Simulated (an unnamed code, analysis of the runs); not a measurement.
# A single-molecule junction: (CH2)4 chain with direct metal-carbon ends, between Au (111) faces with adatoms

Wanted: the relaxed junction, T(E), conductance and thermopower.

Main program and level: unnamed code; DFT PBE, plane waves, PAW; relaxation of a junction, electrodes held but for their tips, in the first sound run; inputs show where later runs differ.

Most raw output is cut from this account.

**1. The structure**

The cell holds 59 atoms: 47 Au, 4 C and 8 H. Cell: a = 8.825 Å, b = 8.825 Å, c = 21.343 Å, α = 90.0°, β = 90.0°, γ = 60.0°. Electrodes: Au (111) 3x3 face with an adatom; the apex atoms were set 7.269 Å apart; the free molecule is CCCC. Regions: lower lead, 28 atoms (28 Au); bridge, 12 atoms (4 C and 8 H); upper lead, 19 atoms (19 Au). The structure is stacked along c, and the current runs across the ab planes.

**2. Relaxation of the scattering region**

The bridge and the electrodes' tips relax, while 45 atoms stay at the lead's spacing, so that the ends still repeat as a lead.

Input file input.yaml:

```yaml
crystal:
  lattice:
    - [8.8246926292, 0.0, 0.0]
    - [4.4123463146, 7.6424079975, 0.0]
    - [0.0, 0.0, 21.3432554755]
  atoms:
    - { symbol: Au, position: [0.833333333, 0.833333333, 0.0] }
    - { symbol: Au, position: [0.833333333, 0.166666667, 0.0] }
    - { symbol: Au, position: [0.833333333, 0.5, 0.0] }
    - { symbol: Au, position: [0.166666667, 0.833333333, 0.0] }
    - { symbol: Au, position: [0.166666667, 0.166666667, 0.0] }
    - { symbol: Au, position: [0.166666667, 0.5, 0.0] }
    - { symbol: Au, position: [0.5, 0.833333333, 0.0] }
    - { symbol: Au, position: [0.5, 0.166666667, 0.0] }
[... 47 atom lines left out ...]
    - { symbol: Au, position: [0.722222222, 0.055555556, 0.887469036] }
    - { symbol: Au, position: [0.055555556, 0.388888889, 0.887469036] }
    - { symbol: Au, position: [0.055555556, 0.722222222, 0.887469036] }
    - { symbol: Au, position: [0.055555556, 0.055555556, 0.887469036] }
kpoints:
  mp_grid: { grid: [2, 2, 1] }
scf:
  occupations: { method: fermi_dirac, width: 0.1 }
hamiltonian:
  xc: pbe
relax:
  constraints:
    - { sites: [0, 1, 2, 3, 4, 5, 6, 7, 8, 9, 10, 11, 12, 13, 14, 15, 16, 17, 18, 19, 20, 21, 22, 23, 24, 25, 26, 41, 42, 43, 44, 45, 46, 47, 48, 49, 50, 51, 52, 53, 54, 55, 56, 57, 58] }
  f_tol: 0.05
  max_steps: 35
```

Command:

```bash
> dft run input.yaml --threads 16 --pin off --max-ram 32768MiB --backend cpu --events-out ev --progress --plain --runs-dir out
```

It took 2.1 min on 16 threads of Arm Neoverse N1, shared host; peak memory 11 GiB.

The steps of the relaxation:

```tsv
step	energy less that of the first step (eV)	largest force component (eV/Å)
1	0.0000	0.7966
2	-0.0574	0.5680
3	-0.0683	0.3414
4	-0.0709	0.0871
5	-0.0717	0.0053
```

The run keeps the 2 symmetry operations that it works with, so distortions that break them were not tested.

The atoms that moved most (Å):

```tsv
atom	dx	dy	dz	length
Au28	-0.036	-0.020	-0.047	0.062
Au41	0.036	0.020	0.047	0.062
H35	0.029	-0.001	0.030	0.042
H38	-0.029	0.001	-0.030	0.042
H34	0.005	-0.004	-0.034	0.035
H39	-0.005	0.004	0.034	0.035
H40	-0.011	0.019	0.025	0.033
H33	0.011	-0.019	-0.025	0.033
```

This step gave:

- energy at zero smearing: -619141.3723 eV

The largest force component on a free atom ends at 0.005 eV/Å, under the limit of 0.05. The apex atoms end 7.36 Å apart, and their nearest bridge atoms lie at 2.08 Å (Au–C) and 2.08 Å (Au–C).

**3. Transmission between the leads**

This step: DFT PBE, plane waves, PAW; transmission of a junction between electrodes (unnamed code).

The cell is now read as a scatterer between two semi-infinite leads, named by two sites one period apart. The scattering states in its self-consistent potential are matched to the leads' states at each energy. A mesh across the current samples the surface zone of the faces.

input.yaml: that of step 2 with these lines changed.

```diff
@@ -33,16 +33,16 @@
     - { symbol: Au, position: [0.722222222, 0.722222222, 0.225061929] }
-    - { symbol: Au, position: [0.5, 0.5, 0.329715725] }
-    - { symbol: C, position: [0.40797694, 0.49999997, 0.417692918] }
-    - { symbol: C, position: [0.532636239, 0.499999839, 0.466861343] }
-    - { symbol: C, position: [0.467363687, 0.499999781, 0.533138644] }
-    - { symbol: C, position: [0.592022931, 0.499999906, 0.582307048] }
-    - { symbol: H, position: [0.394210184, 0.383889426, 0.422192009] }
-    - { symbol: H, position: [0.278099554, 0.616110381, 0.422192114] }
[... 18 atom lines left out ...]
+    - { symbol: H, position: [0.7210534594, 0.384370932, 0.5794236499] }
+    - { symbol: H, position: [0.6032816683, 0.6186035612, 0.5789592983] }
+    - { symbol: Au, position: [0.5027115424, 0.5026259443, 0.6724931996] }
     - { symbol: Au, position: [0.277777778, 0.277777778, 0.774938071] }
@@ -66,3 +66,3 @@
 kpoints:
-  mp_grid: { grid: [2, 2, 1] }
+  mp_grid: { grid: [4, 4, 1] }
 scf:
@@ -71,6 +71,8 @@
   xc: pbe
-relax:
-  constraints:
-    - { sites: [0, 1, 2, 3, 4, 5, 6, 7, 8, 9, 10, 11, 12, 13, 14, 15, 16, 17, 18, 19, 20, 21, 22, 23, 24, 25, 26, 41, 42, 43, 44, 45, 46, 47, 48, 49, 50, 51, 52, 53, 54, 55, 56, 57, 58] }
-  f_tol: 0.05
-  max_steps: 35
+output:
+  transmission: { leads: [[50, 8]], e_range: [-2.0, 2.0], de: 0.05, kmesh: [4, 4] }
+  dos: { projected: true, e_range: [-5, 4] }
+  write_potential: true
+  write_density: true
+  volumetric_format: npy
+  elf: true
```

The job ended after 46 min (16 threads; peak memory 24 GiB).

Numbers from this step:

| Quantity | Value |
| --- | --- |
| energy at zero smearing | -619143.3224 eV |
| transmission at the energy nearest the Fermi level, one spin | 0.2257 |
| step of the lead's Hamiltonian | 41.9 meV |
| channels of the bulk lead, one spin, mean over the mesh | 7.438 |

Transmission, one spin against energy, zero at the Fermi level:

```tsv
energy (eV)	transmission, one spin
-2.00	0.0745
-1.80	0.0846
-1.60	0.184
-1.45	0.346
-1.25	0.550
-1.05	0.656
-1.00	0.663
-0.85	0.646
-0.65	0.534
-0.50	0.433
-0.30	0.319
-0.10	0.251
0.00	0.226
0.10	0.215
0.30	0.141
0.45	0.450
0.50	0.232
0.55	0.440
0.65	0.111
0.85	0.0690
1.05	0.0582
1.25	0.0629
1.35	0.274
1.45	0.0203
1.60	0.0237
1.75	0.0767
1.80	0.0127
2.00	0.0110
```

The open channels of the lead, one spin by energy, zero at the Fermi level:

energy (eV), open channels of the lead, one spin and a bar from the least value:
```
    -2.00       16.6 ##############################
    -1.90       16.1 #############################
    -1.80       10.9 ###############
    -1.70        9.8 #############
    -1.55        5.2 #
    -1.45        4.9 
    -1.35        5.7 ##
    -1.25        5.7 ##
    -1.15        5.7 ##
    -1.05        5.7 ##
    -0.90        5.7 ##
    -0.80        5.7 ##
    -0.70        5.7 ##
    -0.60        5.8 ##
    -0.50        5.8 ##
    -0.40        5.8 ##
    -0.25        7.3 ######
    -0.15        7.7 #######
    -0.05        7.7 #######
     0.00        7.4 ######
     0.05        7.7 #######
     0.15        7.7 #######
     0.25        7.7 #######
     0.40        7.3 ######
     0.50        7.3 ######
     0.60        7.3 ######
     0.70        7.3 ######
     0.80        7.3 ######
     0.90        7.3 ######
     1.05        8.1 ########
     1.15        8.1 ########
     1.25        7.9 ########
     1.35        7.9 ########
     1.45        7.9 ########
     1.55        7.9 ########
     1.70        7.9 ########
     1.80        7.5 #######
     1.90        7.5 #######
     2.00        7.5 #######
```

Planar mean of the electrostatic potential energy, less the Fermi level against z:

```tsv
z (Å)	planar mean of the electrostatic potential energy, less the Fermi level (eV)
0.0	-16.2
0.5	-10.5
1.0	-0.0631
1.5	-1.29
2.0	-12.5
2.5	-16.0
3.0	-8.27
3.5	0.613
4.0	-2.98
4.5	-13.8
5.0	-15.0
5.5	-5.31
6.0	2.45
6.5	2.93
7.0	2.68
7.5	3.31
8.0	4.36
8.5	3.83
9.0	2.60
9.5	3.18
10.0	2.67
10.5	3.93
11.0	3.61
11.5	2.55
12.0	3.19
12.5	2.76
13.0	4.18
13.5	4.15
14.0	2.99
14.5	2.68
15.0	3.06
15.5	1.26
16.0	-9.31
16.5	-15.9
17.0	-11.1
17.5	-0.308
18.0	-0.840
18.5	-11.8
19.0	-16.1
19.5	-9.15
20.0	0.497
20.5	-2.40
21.0	-13.4
```

Projected DOS an atom over height of the atomic layer and energy from the Fermi level. Layers: Au9 Au9 Au9 Au C C C C Au Au9 Au9 (hydrogen named only where alone); broadened by a Gaussian of 0.15 eV, since few k-points sample the long cell.

Values in states/eV, 22 rows by 11 columns, each cell a mean:
```
0.28 0.22 0.16 0.11 0.03 0.00 0.00 0.03 0.11 0.16 0.22
0.28 0.22 0.30 0.12 0.04 0.01 0.01 0.04 0.12 0.30 0.22
0.21 0.22 0.25 0.19 0.09 0.01 0.01 0.09 0.19 0.25 0.22
0.12 0.18 0.17 0.18 0.09 0.01 0.01 0.09 0.18 0.17 0.18
0.17 0.28 0.27 0.20 0.09 0.02 0.02 0.09 0.20 0.27 0.28
0.30 0.31 0.30 0.19 0.07 0.01 0.01 0.07 0.19 0.30 0.31
0.31 0.24 0.30 0.25 0.07 0.01 0.01 0.07 0.25 0.30 0.24
0.21 0.19 0.25 0.41 0.08 0.01 0.01 0.08 0.41 0.25 0.19
0.23 0.25 0.33 0.76 0.11 0.03 0.03 0.11 0.76 0.33 0.25
0.45 0.44 0.54 0.81 0.09 0.02 0.02 0.09 0.81 0.54 0.44
1.22 1.09 1.15 1.33 0.07 0.01 0.01 0.07 1.33 1.15 1.09
2.56 2.48 2.34 2.40 0.09 0.02 0.02 0.09 2.40 2.34 2.48
2.04 2.36 2.75 3.66 0.09 0.04 0.04 0.09 3.66 2.75 2.36
1.68 2.06 2.61 5.24 0.11 0.06 0.06 0.11 5.24 2.61 2.06
1.87 1.90 2.72 4.28 0.11 0.09 0.09 0.11 4.28 2.72 1.90
2.43 1.75 2.59 2.95 0.13 0.14 0.14 0.13 2.95 2.59 1.75
1.85 1.82 2.49 2.39 0.22 0.48 0.48 0.22 2.39 2.49 1.82
1.92 1.96 2.94 2.02 0.23 0.46 0.46 0.23 2.02 2.94 1.96
2.94 2.57 2.97 1.54 0.34 0.42 0.42 0.34 1.54 2.97 2.57
2.62 2.66 2.39 1.70 0.38 0.39 0.39 0.38 1.70 2.39 2.66
2.48 2.24 2.03 1.82 0.28 0.25 0.25 0.28 1.82 2.03 2.24
2.23 1.85 1.82 1.17 0.16 0.15 0.15 0.16 1.17 1.82 1.85
```
Columns: height of the atomic layer (Å) from 0 to 18.9 (not evenly spaced); rows upwards: energy from the Fermi level (eV) from -4.97 to 1.47.

Electrostatic potential energy in the cb plane at fractional x = 0.389, with atoms of Au and C and H within 0.2 Å of it. With pseudopotentials it is smooth inside the atoms' cores, unlike the true potential.

Ten even steps from '0' (-40 eV) to '9' (15 eV), each cell a mean:
```
43479999999999999999999999999999878898743479
88899999999999999999999999999998756799988899
99999999999999999999999999999998645799999999
77899999999999999999999999999998766899877889
32379999999999999999999999999999888998632379
00048999999999999999999999999999999997300048
00038999999999999999999999999999999997100038
00048999999999999999999999999999999998300048
43479988899999999998899999888999878898743479
88899865689878899986799998766888756799988899
99999854588512799875689998655788645799999999
77889865688200599975789999767898766899877889
32378988898412799988899999988999888998632379
00048999999845899998899999999999999997300048
00038999999823899998899999999999999997100038
00048999999967999999999999999999999998300048
43479999999999999999999999999999878898743479
88899999999999999999999999999998756799988899
99999999999999999999999999999998645799999999
77899999999999999999999999999998766899877889
32379999999999999999999999999999888998632379
00048999999999999999999999999999999997300048
00038999999999999999999999999999999997100038
00048999999999999999999999999999999998300048
```
Columns run along c (16.0 Å, from fractional 0.21 to 0.96 of the cell; values clipped at the 3rd and 97th percentile), rows up along b (8.8 Å). Atoms in or near the plane, at fractional coordinates: Au at (0.23, 0.06), Au at (0.23, 0.39), Au at (0.23, 0.72), C at (0.42, 0.50), H at (0.42, 0.38), Au at (0.89, 0.39), Au at (0.89, 0.72), Au at (0.89, 0.06).

ELF in the cb plane at fractional x = 0.389, with atoms of Au and C and H within 0.2 Å of it. It is the smooth field of the valence electrons, not physical close to the nuclei.

Values, 13 rows by 16 columns, each cell a mean:
```
0.28 0.21 0.32 0.21 0.33 0.32 0.14 0.02 0.00 0.00 0.00 0.00 0.00 0.00 0.04 0.19
0.34 0.23 0.39 0.22 0.21 0.22 0.09 0.01 0.00 0.01 0.01 0.00 0.00 0.00 0.04 0.21
0.23 0.17 0.25 0.21 0.44 0.42 0.16 0.05 0.01 0.04 0.04 0.00 0.00 0.02 0.04 0.13
0.17 0.12 0.18 0.22 0.60 0.54 0.20 0.19 0.05 0.05 0.05 0.13 0.03 0.11 0.19 0.12
0.24 0.18 0.26 0.21 0.43 0.37 0.27 0.32 0.24 0.20 0.15 0.73 0.22 0.21 0.34 0.21
0.35 0.23 0.39 0.22 0.21 0.21 0.35 0.38 0.56 0.54 0.31 0.88 0.35 0.25 0.43 0.25
0.28 0.20 0.30 0.21 0.35 0.31 0.31 0.35 0.52 0.47 0.20 0.69 0.26 0.21 0.36 0.22
0.17 0.13 0.19 0.22 0.58 0.51 0.23 0.21 0.70 0.87 0.17 0.93 0.42 0.11 0.21 0.14
0.20 0.15 0.22 0.22 0.51 0.47 0.17 0.06 0.68 0.93 0.11 0.88 0.40 0.03 0.05 0.13
0.32 0.22 0.37 0.22 0.25 0.25 0.10 0.01 0.35 0.68 0.03 0.40 0.12 0.00 0.03 0.20
0.32 0.22 0.35 0.21 0.26 0.26 0.11 0.01 0.02 0.11 0.00 0.03 0.00 0.00 0.05 0.21
0.19 0.15 0.21 0.21 0.53 0.49 0.20 0.03 0.00 0.00 0.00 0.00 0.00 0.00 0.04 0.15
0.17 0.13 0.19 0.22 0.58 0.53 0.21 0.04 0.00 0.00 0.00 0.00 0.00 0.00 0.03 0.14
```
Columns run along c (16.0 Å, from fractional 0.00 to 0.75 of the cell), rows up along b (8.8 Å). Atoms in or near the plane, at fractional coordinates: Au at (0.23, 0.06), Au at (0.23, 0.39), Au at (0.23, 0.72), C at (0.42, 0.50), H at (0.42, 0.38).

Valence density in the cb plane at fractional x = 0.389, with atoms of Au and C and H within 0.2 Å of it. It is the smooth field of the valence electrons, not physical close to the nuclei.

Ten steps, logarithmic in the rise over the least value, from '0' (0 e/Å³) to '9' (13 e/Å³), each cell a mean:
```
66531000000000000000000000000011233222466532
33221000000000000000000000000012454321233321
22210000000000000000000000000012455321122211
34321000000000000000000000000012344322234321
67642000000000000000000000000011233222467642
89863100000000000000000000000001122123689863
99963110000000000000000000000001111123799963
89863111110000000011100001111111222223689853
66532233221111111123321011233222333222466532
33322345432333321245431112454323454321233321
22222356533455422245531112455323455321122211
34322345433555421234421012344322344322234321
67642233323455321133321001222212233222467642
89863211112455310123310000111111122123689863
99963110001355210012210000000001111123799963
89862100000133100001100000000001122123689853
66531000000011000000000000000011233222466532
33221000000000000000000000000012454321233321
22210000000000000000000000000012455321122211
34321000000000000000000000000012344321234321
67642000000000000000000000000001233222467642
89863100000000000000000000000001122123689863
99963100000000000000000000000001111123799963
89862100000000000000000000000001122223689853
```
Columns run along c (16.0 Å, from fractional 0.21 to 0.96 of the cell), rows up along b (8.8 Å). Atoms in or near the plane, at fractional coordinates: Au at (0.23, 0.06), Au at (0.23, 0.39), Au at (0.23, 0.72), C at (0.42, 0.50), H at (0.42, 0.38), Au at (0.89, 0.39), Au at (0.89, 0.72), Au at (0.89, 0.06).

The transmission at the computed energy nearest the Fermi level is 0.226. The value hangs on where a semilocal functional puts the molecule's levels, which is known only roughly. The lead's Hamiltonian steps by 41.9 meV, which the program calls too much for a lead.

**4. Landauer integrals**

This step: Landauer integrals over the computed T(E), interpolated linearly between its energies (analysis of the runs above).

Conductance and thermopower are moments of T(E) over the thermal window; sliding the window along E stands for a gate that leaves T(E) rigid.

Numbers from this step:

- conductance at 300 K, interpolated from T(E): 0.2372 G₀
- thermopower at 300 K: 10.53 μV/K
- Lorenz number over L0: 1.012

T(E) held rigid; rough near sharp steps of T(E). Table of conductance at 300 K by shift of the leads' level:

```tsv
shift of the leads' level (eV)	conductance at 300 K (G₀)
-1.65	0.150
-1.55	0.236
-1.40	0.403
-1.30	0.504
-1.20	0.585
-1.10	0.638
-0.95	0.660
-0.85	0.643
-0.75	0.598
-0.65	0.534
-0.50	0.433
-0.40	0.372
-0.30	0.322
-0.15	0.269
-0.05	0.255
0.05	0.223
0.15	0.222
0.30	0.154
0.40	0.216
0.50	0.320
0.65	0.138
0.75	0.0840
0.85	0.0701
0.95	0.0630
1.10	0.0575
1.20	0.0611
1.30	0.115
1.40	0.0832
1.55	0.0228
1.65	0.0294
```

[end of part 1 of 2]

[Logs are printed without paths, hosts, clocks, repeated set-up lines and the standing remarks that a program may print on its own settings, such as how far it seeks lower states.]

[Hosts, paths, dates, database ids (printed as entryN), source tags and the programs' standing remarks are cut or masked in the printed files.]
